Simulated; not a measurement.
# Ba on Pb(111): change of the work function, part 2 of 6

Aim: the work function of Pb(111) at several coverages of Ba (fcc site), and the dipole that each adsorbate carries.

Plane-wave DFT, PBE, built-in PAW (the session's first sound run).

So far, work function, upper face (eV): step 2 (the clean slab) 3.75.

### 3. Adsorbate added, k-mesh 4×4×1, coverage 0.111 ML

System of this step: Ba/Pb(111). The cell holds 37 atoms: 36 Pb and 1 Ba. Its edges and angles: a = 10.501 Å, b = 10.501 Å, c = 29.889 Å, α = 90.0°, β = 90.0°, γ = 60.0°. Vacuum lies along c.

The clean slab as it ended is repeated in the plane and the adsorbate is set on one face; the cell's size fixes the coverage, and the k-mesh shrinks with it to keep the sampling density about even. Adsorbate and upper layers relax, since the dipole depends on the height.

File input.yaml:

```yaml
crystal:
  lattice:
    - [10.5005357007, 1.0e-10, 0.0]
    - [5.2502678503, 9.0937306702, 0.0]
    - [0.0, 0.0, 29.8890458464]
  atoms:
    - { symbol: Pb, position: [0.0, 0.0, 0.3011136604] }
    - { symbol: Pb, position: [0.1111111111, 0.1111111111, 0.3967300895] }
    - { symbol: Pb, position: [0.2222222222, 0.2222222222, 0.4974169947] }
    - { symbol: Pb, position: [0.0, 0.0, 0.5915932024] }
    - { symbol: Pb, position: [0.0, 0.3333333333, 0.3011136604] }
    - { symbol: Pb, position: [0.1111111111, 0.4444444444, 0.3967300895] }
    - { symbol: Pb, position: [0.2222222222, 0.5555555556, 0.4974169947] }
    - { symbol: Pb, position: [0.0, 0.3333333333, 0.5915932024] }
    - { symbol: Pb, position: [0.0, 0.6666666667, 0.3011136604] }
    - { symbol: Pb, position: [0.1111111111, 0.7777777778, 0.3967300895] }
    - { symbol: Pb, position: [0.2222222222, 0.8888888889, 0.4974169947] }
    - { symbol: Pb, position: [0.0, 0.6666666667, 0.5915932024] }
    - { symbol: Pb, position: [0.3333333333, 0.0, 0.3011136604] }
    - { symbol: Pb, position: [0.4444444444, 0.1111111111, 0.3967300895] }
    - { symbol: Pb, position: [0.5555555556, 0.2222222222, 0.4974169947] }
    - { symbol: Pb, position: [0.3333333333, 0.0, 0.5915932024] }
    - { symbol: Pb, position: [0.3333333333, 0.3333333333, 0.3011136604] }
    - { symbol: Pb, position: [0.4444444444, 0.4444444444, 0.3967300895] }
    - { symbol: Pb, position: [0.5555555556, 0.5555555556, 0.4974169947] }
    - { symbol: Pb, position: [0.3333333333, 0.3333333333, 0.5915932024] }
    - { symbol: Pb, position: [0.3333333333, 0.6666666667, 0.3011136604] }
    - { symbol: Pb, position: [0.4444444444, 0.7777777778, 0.3967300895] }
    - { symbol: Pb, position: [0.5555555556, 0.8888888889, 0.4974169947] }
    - { symbol: Pb, position: [0.3333333333, 0.6666666667, 0.5915932024] }
    - { symbol: Pb, position: [0.6666666667, 0.0, 0.3011136604] }
    - { symbol: Pb, position: [0.7777777778, 0.1111111111, 0.3967300895] }
    - { symbol: Pb, position: [0.8888888889, 0.2222222222, 0.4974169947] }
    - { symbol: Pb, position: [0.6666666667, 0.0, 0.5915932024] }
    - { symbol: Pb, position: [0.6666666667, 0.3333333333, 0.3011136604] }
    - { symbol: Pb, position: [0.7777777778, 0.4444444444, 0.3967300895] }
    - { symbol: Pb, position: [0.8888888889, 0.5555555556, 0.4974169947] }
    - { symbol: Pb, position: [0.6666666667, 0.3333333333, 0.5915932024] }
    - { symbol: Pb, position: [0.6666666667, 0.6666666667, 0.3011136604] }
    - { symbol: Pb, position: [0.7777777778, 0.7777777778, 0.3967300895] }
    - { symbol: Pb, position: [0.8888888889, 0.8888888889, 0.4974169947] }
    - { symbol: Pb, position: [0.6666666667, 0.6666666667, 0.5915932024] }
    - { symbol: Ba, position: [0.1111111111, 0.1111111111, 0.6988863396] }
kpoints:
  mp_grid: { grid: [4, 4, 1] }
hamiltonian:
  xc: pbe
scf:
  occupations: { method: fermi_dirac, width: 0.1 }
  convergence: { dr2_threshold: 1.0e-08 }
efield:
  axis: 3
  dipole_correction: true
  ramp_position: 0.97
  ramp_width: 0.06
relax:
  f_tol: 0.02
  max_steps: 60
  constraints:
    - { sites: [0, 1, 4, 5, 8, 9, 12, 13, 16, 17, 20, 21, 24, 25, 28, 29, 32, 33] }
output:
  bader: true
  write_potential: true
  write_density: true
  volumetric_format: npy
```

The run is started by

```bash
dft run input.yaml --threads 4 --pin off --max-ram 12288MiB --backend cpu --events-out ev --progress --plain --runs-dir out
```

Numbers of over 12 decimals in the logs are rounded to 6 here.

Output:

```text
[...]
Crystal: 37 atoms, lattice volume = 2854.076 Å³
Basis set: ecut = 420 eV, 55881 PW (Γ), exchange–correlation on 144×144×400 points (8 copies of the dense FFT grid, shifted against one another)
Bands: 309, of which v1, the nominal top of the filled ones, is band 257 counted from 1 (256 counted from 0)
Symmetry: 6 space group operations
[...]
k-points: 4 of 16 (time reversal used)
[...]
SCF iter   1: F=—  HF=-434577.517563 eV  |F-HF|=—  |Δ(HF+E_count)|=         —  Δρ=1.38e-3  dr2=2.32e0  ethr=1.77e-3  p=0.909 e·Å  D=5.77e-2 V/Å  ΔV_dip=-1.72 eV  dr2_dipole=1.78e0  V_vac-E_F(+/−)=2.02/3.74 eV  ⟨swp⟩=10.5  Hψ=6336  notcnv=0  defer=6
[...]
SCF iter  11: F=-434577.445119 eV  HF=-434577.445119 eV  |F-HF|=2.33e-10  |Δ(HF+E_count)|=   8.96e-9  Δρ=2.97e-7  dr2=4.98e-9  ethr=1.95e-12  p=0.732 e·Å  D=4.64e-2 V/Å  ΔV_dip=-1.39 eV  dr2_dipole=8.48e-11  V_vac-E_F(+/−)=2.32/3.71 eV  ⟨swp⟩=9.8  Hψ=8304  notcnv=0
SCF 1 converged in 11 iterations: F = -434577.445119 eV  dr2 = 4.98e-9
[...]
relax step   1: F+E_penalty+E_count = -434577.44511916 eV  Δ(F+E_penalty+E_count) = +0.000e0 eV  max|allowed force component| = 8.769e-1 eV/Å  Δτ_max = 0.0000 Å  (11 SCF iters, accepted)
[...]
SCF iter  10: F=-434577.606565 eV  HF=-434577.606565 eV  |F-HF|=1.75e-10  |Δ(HF+E_count)|=   1.51e-9  Δρ=8.69e-8  dr2=5.13e-10  ethr=1.95e-12  p=0.790 e·Å  D=5.01e-2 V/Å  ΔV_dip=-1.50 eV  dr2_dipole=5.92e-11  V_vac-E_F(+/−)=2.20/3.70 eV  ⟨swp⟩=9.5  Hψ=7335  notcnv=0
SCF 2 converged in 10 iterations: F = -434577.606565 eV  dr2 = 5.13e-10
[...]
relax step   2: F+E_penalty+E_count = -434577.60656480 eV  Δ(F+E_penalty+E_count) = -1.614e-1 eV  max|allowed force component| = 7.535e-1 eV/Å  Δτ_max = 0.1947 Å  (10 SCF iters, accepted)
SCF iter   1: F=—  HF=-434577.741576 eV  |F-HF|=—  |Δ(HF+E_count)|=         —  Δρ=1.00e-3  dr2=1.67e-1  ethr=7.72e-5  p=0.790 e·Å  D=5.01e-2 V/Å  ΔV_dip=-1.50 eV  dr2_dipole=2.54e-2  V_vac-E_F(+/−)=2.20/3.70 eV  ⟨swp⟩=9.0  Hψ=4296  notcnv=0  defer=2
[...]
SCF iter   9: F=-434577.723897 eV  HF=-434577.723897 eV  |F-HF|=2.27e-9  |Δ(HF+E_count)|=   1.78e-8  Δρ=2.55e-7  dr2=3.98e-9  ethr=1.95e-12  p=0.849 e·Å  D=5.38e-2 V/Å  ΔV_dip=-1.61 eV  dr2_dipole=4.41e-10  V_vac-E_F(+/−)=2.08/3.68 eV  ⟨swp⟩=10.0  Hψ=8337  notcnv=0
SCF 3 converged in 9 iterations: F = -434577.723897 eV  dr2 = 3.98e-9
[...]
relax step   3: F+E_penalty+E_count = -434577.72389746 eV  Δ(F+E_penalty+E_count) = -1.173e-1 eV  max|allowed force component| = 2.899e-1 eV/Å  Δτ_max = 0.1949 Å  (9 SCF iters, accepted)
[...]
relax step   4: F+E_penalty+E_count = -434577.76711958 eV  Δ(F+E_penalty+E_count) = -4.322e-2 eV  max|allowed force component| = 7.756e-2 eV/Å  Δτ_max = 0.1948 Å  (9 SCF iters, accepted)
[...]
relax step   5: F+E_penalty+E_count = -434577.77641871 eV  Δ(F+E_penalty+E_count) = -9.299e-3 eV  max|allowed force component| = 3.031e-2 eV/Å  Δτ_max = 0.0749 Å  (9 SCF iters, accepted)
SCF iter   1: F=—  HF=-434577.777386 eV  |F-HF|=—  |Δ(HF+E_count)|=         —  Δρ=8.11e-5  dr2=1.44e-3  ethr=3.20e-6  p=0.848 e·Å  D=5.38e-2 V/Å  ΔV_dip=-1.61 eV  dr2_dipole=4.08e-4  V_vac-E_F(+/−)=2.07/3.68 eV  ⟨swp⟩=3.2  Hψ=2022  notcnv=0  defer=7
[...]
SCF iter   7: F=-434577.777326 eV  HF=-434577.777326 eV  |F-HF|=6.40e-10  |Δ(HF+E_count)|=   2.39e-9  Δρ=9.51e-8  dr2=1.14e-9  ethr=1.95e-12  p=0.846 e·Å  D=5.36e-2 V/Å  ΔV_dip=-1.60 eV  dr2_dipole=1.58e-10  V_vac-E_F(+/−)=2.08/3.68 eV  ⟨swp⟩=9.2  Hψ=7353  notcnv=0
SCF 6 converged in 7 iterations: F = -434577.777326 eV  dr2 = 1.14e-9
relax step   6: F+E_penalty+E_count = -434577.77732648 eV  Δ(F+E_penalty+E_count) = -9.078e-4 eV  max|allowed force component| = 9.677e-3 eV/Å  Δτ_max = 0.0116 Å  (7 SCF iters, accepted)
NSCF: frozen V_eff on 4 k-points
[...]
WARN: The output density's exchange-correlation potential varies sharply where the density is thin. Do not read a vacuum level from v_tot or v_xc, or from such a field of the output density. On a cell that repeats whose density bears no net charge and no dipole along the vacuum's axis use v_es (v_loc + v_h of the components); under efield.dipole_correction with no amplitude use v_es + v_field, which holds any externa [...]
SCF converged after 7 iterations
Free energy (F): -434577.777326 eV
[...]
Internal energy: -434577.165187 eV  (E = F + TS)
E sigma→0 (E₀):  -434577.471257 eV
Entropy (-TS):   -0.612139 eV (-16.544 meV/atom)
Fermi energy:    2.644503 eV
Dipole field:    D = 0.053647 V/Å  (p = 0.846150 e·Å, saw-weighted, corrected)
Work function:   Φ+ = 2.0759 eV   Φ− = 3.6793 eV
[...]
--- Forces (eV/Å), atoms counted from 1 ---
  atom   1  Pb    -0.00711677    -0.00410887     0.08999743
  atom   2  Pb     0.00000000    -0.00000000    -0.09143502
  atom   3  Pb    -0.00132168    -0.00076307    -0.00097880
  atom   4  Pb     0.00307899     0.00177765    -0.00753028
  atom   5  Pb    -0.00000000     0.00821774     0.08999743
  atom   6  Pb     0.00608606     0.00537474    -0.06801628
  atom   7  Pb     0.00354333    -0.00204574     0.00660483
  atom   8  Pb     0.00000000    -0.00355531    -0.00753028
  atom   9  Pb    -0.00588169     0.00339580     0.05770043
  atom  10  Pb    -0.00161164    -0.00795805    -0.06801628
  atom  11  Pb    -0.00000000     0.00152615    -0.00097880
  atom  12  Pb     0.00121431    -0.00070108    -0.00112228
  atom  13  Pb     0.00711677    -0.00410887     0.08999743
  atom  14  Pb     0.00769769     0.00258331    -0.06801628
  atom  15  Pb    -0.00000000     0.00409148     0.00660483
  atom  16  Pb    -0.00307899     0.00177765    -0.00753028
  atom  17  Pb     0.01406884     0.00812265     0.06676256
  atom  18  Pb     0.00000000     0.00000000    -0.02628417
  atom  19  Pb    -0.00354333    -0.00204574     0.00660483
  atom  20  Pb     0.00126307     0.00072923    -0.00124116
  atom  21  Pb     0.00000000    -0.01624530     0.06676256
  atom  22  Pb     0.00161164    -0.00795805    -0.06801628
  atom  23  Pb    -0.00495946     0.00286335     0.00538744
  atom  24  Pb     0.00000000    -0.00145847    -0.00124116
  atom  25  Pb     0.00000000    -0.00679159     0.05770043
  atom  26  Pb    -0.00769769     0.00258331    -0.06801628
  atom  27  Pb     0.00132168    -0.00076307    -0.00097880
  atom  28  Pb    -0.00000000     0.00140217    -0.00112228
  atom  29  Pb    -0.01406884     0.00812265     0.06676256
  atom  30  Pb    -0.00608606     0.00537474    -0.06801628
  atom  31  Pb     0.00000000    -0.00572669     0.00538744
  atom  32  Pb    -0.00126307     0.00072923    -0.00124116
  atom  33  Pb     0.00588169     0.00339580     0.05770043
  atom  34  Pb     0.00000000     0.00000000    -0.13060738
  atom  35  Pb     0.00495946     0.00286335     0.00538744
  atom  36  Pb    -0.00121431    -0.00070108    -0.00112228
  atom  37  Ba     0.00000000    -0.00000000     0.00967692
  max |Σ_I F_I| component: 6.78e-6 eV/Å
--- Band table (eV) ---
  k-point 0: bands = [... 253 lower, 1.9904, 2.0028, 2.0125, 2.0125, 2.0720, 2.2192, 2.2663, 2.2663, ... 48 higher]
  k-point 1: bands = [... 253 lower, 2.1361, 2.1481, 2.1586, 2.3755, 2.4000, 2.4380, 2.5779, 2.5865, ... 48 higher]
  k-point 2: bands = [... 253 lower, 2.4890, 2.8702, 2.9078, 3.0210, 3.1108, 3.1114, 3.1653, 3.2021, ... 48 higher]
  k-point 3: bands = [... 253 lower, 2.6941, 2.7967, 2.8383, 2.9583, 2.9743, 2.9863, 3.1510, 3.2310, ... 48 higher]
--- Relaxed structure (6 steps of the walk, 6 accepted, 0 SCFs on fresh bases) ---
  F+E_penalty+E_count = -434577.77732648 eV   max|allowed force component| = 9.677e-3 eV/Å
  atoms:
    - { symbol: Pb, position: [1.1111113280699722e-11, 1.111111328069972e-11, 0.301114] }
    - { symbol: Pb, position: [0.111111, 0.111111, 0.396730] }
    - { symbol: Pb, position: [0.223656, 0.223656, 0.496820] }
    - { symbol: Pb, position: [-0.00614449, -0.00614449, 0.588159] }
    - { symbol: Pb, position: [1.1111112030448567e-11, 0.333333, 0.301114] }
    - { symbol: Pb, position: [0.111111, 0.444444, 0.396730] }
    - { symbol: Pb, position: [0.222223, 0.555555, 0.499065] }
    - { symbol: Pb, position: [-0.00614449, 0.345622, 0.588159] }
    - { symbol: Pb, position: [-2.2222168549745902e-11, 0.666667, 0.301114] }
    - { symbol: Pb, position: [0.111111, 0.777778, 0.396730] }
    - { symbol: Pb, position: [0.223656, 0.886021, 0.496820] }
    - { symbol: Pb, position: [0.000852314, 0.666241, 0.593377] }
    - { symbol: Pb, position: [0.333333, 1.111111328069972e-11, 0.301114] }
    - { symbol: Pb, position: [0.444444, 0.111111, 0.396730] }
    - { symbol: Pb, position: [0.555555, 0.222223, 0.499065] }
    - { symbol: Pb, position: [0.345622, -0.00614449, 0.588159] }
    - { symbol: Pb, position: [0.333333, 0.333333, 0.301114] }
    - { symbol: Pb, position: [0.444444, 0.444444, 0.396730] }
    - { symbol: Pb, position: [0.555555, 0.555555, 0.499065] }
    - { symbol: Pb, position: [0.333210, 0.333210, 0.594377] }
    - { symbol: Pb, position: [0.333333, 0.666667, 0.301114] }
    - { symbol: Pb, position: [0.444444, 0.777778, 0.396730] }
    - { symbol: Pb, position: [0.558039, 0.887647, 0.497354] }
    - { symbol: Pb, position: [0.333210, 0.666913, 0.594377] }
    - { symbol: Pb, position: [0.666667, -2.22222043069289e-11, 0.301114] }
    - { symbol: Pb, position: [0.777778, 0.111111, 0.396730] }
    - { symbol: Pb, position: [0.886021, 0.223656, 0.496820] }
    - { symbol: Pb, position: [0.666241, 0.000852314, 0.593377] }
    - { symbol: Pb, position: [0.666667, 0.333333, 0.301114] }
    - { symbol: Pb, position: [0.777778, 0.444444, 0.396730] }
    - { symbol: Pb, position: [0.887647, 0.558039, 0.497354] }
    - { symbol: Pb, position: [0.666913, 0.333210, 0.594377] }
    - { symbol: Pb, position: [0.666667, 0.666667, 0.301114] }
    - { symbol: Pb, position: [0.777778, 0.777778, 0.396730] }
    - { symbol: Pb, position: [0.887647, 0.887647, 0.497354] }
    - { symbol: Pb, position: [0.666241, 0.666241, 0.593377] }
    - { symbol: Ba, position: [0.111111, 0.111111, 0.676692] }
--- Bader charges: 37 sites ---
  site symbol  charge [e]  shift [e]
     0     Pb      0.0010     0.0000
     1     Pb     -0.0071     0.0000
     2     Pb      0.0380     0.0000
     3     Pb     -0.2900     0.0000
     4     Pb      0.0010     0.0000
     5     Pb     -0.0054     0.0000
     6     Pb      0.0037     0.0000
     7     Pb     -0.2899     0.0000
     8     Pb      0.0031     0.0000
     9     Pb     -0.0054     0.0000
    10     Pb      0.0380     0.0000
    11     Pb     -0.0318     0.0000
    12     Pb      0.0010     0.0000
    13     Pb     -0.0054     0.0000
    14     Pb      0.0037     0.0000
    15     Pb     -0.2899     0.0000
    16     Pb     -0.0001     0.0000
    17     Pb      0.0018     0.0000
    18     Pb      0.0037     0.0000
    19     Pb     -0.0736     0.0000
    20     Pb     -0.0001     0.0000
    21     Pb     -0.0054     0.0000
    22     Pb      0.0266     0.0000
    23     Pb     -0.0736     0.0000
    24     Pb      0.0031     0.0000
    25     Pb     -0.0054     0.0000
    26     Pb      0.0380     0.0000
    27     Pb     -0.0318     0.0000
    28     Pb     -0.0001     0.0000
    29     Pb     -0.0054     0.0000
    30     Pb      0.0266     0.0000
    31     Pb     -0.0736     0.0000
    32     Pb      0.0031     0.0000
    33     Pb     -0.0191     0.0000
    34     Pb      0.0266     0.0000
    35     Pb     -0.0318     0.0000
    36     Ba      1.0262     0.0000
  estimated error of the sums over rays = 2.1e-4 e
```

Elapsed: 11 min, on 4 threads of Intel Xeon Platinum 8124M at 3.00GHz (Skylake/Cascade Lake), shared host; peak memory 8.4 GiB.

Step by step:

| step | energy less that of the first step (eV) | largest force component (eV/Å) |
| --- | --- | --- |
| 1 | 0.0000 | 0.8769 |
| 2 | -0.1614 | 0.7535 |
| 3 | -0.2788 | 0.2899 |
| 4 | -0.3220 | 0.0776 |
| 5 | -0.3313 | 0.0303 |
| 6 | -0.3322 | 0.0097 |

The run keeps the 6 symmetry operations that it works with, so distortions that break them were not tested.

The atoms that moved most (Å):

| atom | dx | dy | dz | length |
| --- | --- | --- | --- | --- |
| Ba37 | 0.000 | 0.000 | -0.663 | 0.663 |
| Pb8 | 0.000 | 0.112 | -0.103 | 0.152 |
| Pb4 | -0.097 | -0.056 | -0.103 | 0.152 |
| Pb16 | 0.097 | -0.056 | -0.103 | 0.152 |
| Pb20 | -0.002 | -0.001 | 0.083 | 0.083 |
| Pb24 | 0.000 | 0.002 | 0.083 | 0.083 |
| Pb32 | 0.002 | -0.001 | 0.083 | 0.083 |
| Pb36 | -0.007 | -0.004 | 0.053 | 0.054 |

Final coordinates:

```cif
data_structure
_symmetry_space_group_name_H-M 'P 1'
_symmetry_Int_Tables_number 1
_cell_length_a 10.5005
_cell_length_b 10.5005
_cell_length_c 29.8890
_cell_angle_alpha 90.000
_cell_angle_beta 90.000
_cell_angle_gamma 60.000
_cell_volume 2854.08
loop_
_atom_site_label
_atom_site_type_symbol
_atom_site_fract_x
_atom_site_fract_y
_atom_site_fract_z
_atom_site_occupancy
Pb1 Pb 0.00000 0.00000 0.30111 1
Pb2 Pb 0.11111 0.11111 0.39673 1
Pb3 Pb 0.22366 0.22366 0.49682 1
Pb4 Pb 0.99386 0.99386 0.58816 1
Pb5 Pb 0.00000 0.33333 0.30111 1
Pb6 Pb 0.11111 0.44444 0.39673 1
Pb7 Pb 0.22222 0.55555 0.49906 1
Pb8 Pb 0.99386 0.34562 0.58816 1
Pb9 Pb 0.00000 0.66667 0.30111 1
Pb10 Pb 0.11111 0.77778 0.39673 1
Pb11 Pb 0.22366 0.88602 0.49682 1
Pb12 Pb 0.00085 0.66624 0.59338 1
Pb13 Pb 0.33333 0.00000 0.30111 1
Pb14 Pb 0.44444 0.11111 0.39673 1
Pb15 Pb 0.55555 0.22222 0.49906 1
Pb16 Pb 0.34562 0.99386 0.58816 1
Pb17 Pb 0.33333 0.33333 0.30111 1
Pb18 Pb 0.44444 0.44444 0.39673 1
Pb19 Pb 0.55555 0.55555 0.49906 1
Pb20 Pb 0.33321 0.33321 0.59438 1
Pb21 Pb 0.33333 0.66667 0.30111 1
Pb22 Pb 0.44444 0.77778 0.39673 1
Pb23 Pb 0.55804 0.88765 0.49735 1
Pb24 Pb 0.33321 0.66691 0.59438 1
Pb25 Pb 0.66667 0.00000 0.30111 1
Pb26 Pb 0.77778 0.11111 0.39673 1
Pb27 Pb 0.88602 0.22366 0.49682 1
Pb28 Pb 0.66624 0.00085 0.59338 1
Pb29 Pb 0.66667 0.33333 0.30111 1
Pb30 Pb 0.77778 0.44444 0.39673 1
Pb31 Pb 0.88765 0.55804 0.49735 1
Pb32 Pb 0.66691 0.33321 0.59438 1
Pb33 Pb 0.66667 0.66667 0.30111 1
Pb34 Pb 0.77778 0.77778 0.39673 1
Pb35 Pb 0.88765 0.88765 0.49735 1
Pb36 Pb 0.66624 0.66624 0.59338 1
Ba37 Ba 0.11111 0.11111 0.67669 1
```

Numbers from this step:

* energy at zero smearing: -434577.4713 eV
* work function, upper face: 2.076 eV
* work function, lower face: 3.679 eV
* dipole along the normal: 0.8461 e·Å
* step between the vacuum levels: -1.603 eV

Running mean over 2.858 Å of the planar mean; the ramp of the sawtooth is left out. Electron's electrostatic potential energy less the Fermi level against z:

| z (Å) | electron's electrostatic potential energy less the Fermi level (eV) |
| --- | --- |
| 3.5 | 3.68 |
| 4.0 | 3.68 |
| 4.5 | 3.68 |
| 5.0 | 3.67 |
| 5.5 | 3.63 |
| 6.0 | 3.53 |
| 6.5 | 3.17 |
| 7.0 | 1.88 |
| 7.5 | -0.606 |
| 8.0 | -3.21 |
| 8.5 | -4.92 |
| 9.0 | -5.38 |
| 9.5 | -5.46 |
| 10.0 | -5.49 |
| 10.5 | -5.51 |
| 11.0 | -5.52 |
| 11.5 | -5.51 |
| 12.0 | -5.46 |
| 12.5 | -5.20 |
| 13.0 | -4.77 |
| 13.5 | -4.71 |
| 14.0 | -4.97 |
| 14.5 | -5.42 |
| 15.0 | -5.55 |
| 15.5 | -5.67 |
| 16.0 | -5.74 |
| 16.5 | -5.71 |
| 17.0 | -5.59 |
| 17.5 | -5.48 |
| 18.0 | -5.35 |
| 18.5 | -4.57 |
| 19.0 | -2.68 |
| 19.5 | -0.550 |
| 20.0 | 0.927 |
| 20.5 | 1.26 |
| 21.0 | 1.34 |
| 21.5 | 1.51 |
| 22.0 | 1.75 |
| 22.5 | 1.94 |
| 23.0 | 2.02 |
| 23.5 | 2.05 |
| 24.0 | 2.06 |
| 24.5 | 2.07 |
| 25.0 | 2.07 |
| 25.5 | 2.07 |
| 26.0 | 2.08 |
| 26.5 | 2.08 |

The relaxation took 6 steps and lowered the energy by 0.33 eV; the largest force on the free atoms ends at 0.0097 eV/Å.

The covered face has 2.08 eV, -1.67 eV against the clean one; the bare back face has moved by -0.06 eV, a measure of how thin the slab is.

[end of part 2 of 6]

[Logs are printed without paths, hosts, clocks, repeated set-up lines and the standing remarks that a program may print on its own settings, such as how far it seeks lower states.]

[Hosts, paths, dates, database ids (printed as entryN), source tags and the programs' standing remarks are cut or masked in the printed files.]

[Maps of the electrostatic potential energy from the program leave out the sawtooth potential of an applied field or a dipole correction, so their vacuum need not be flat; planar profiles and work functions include it.]
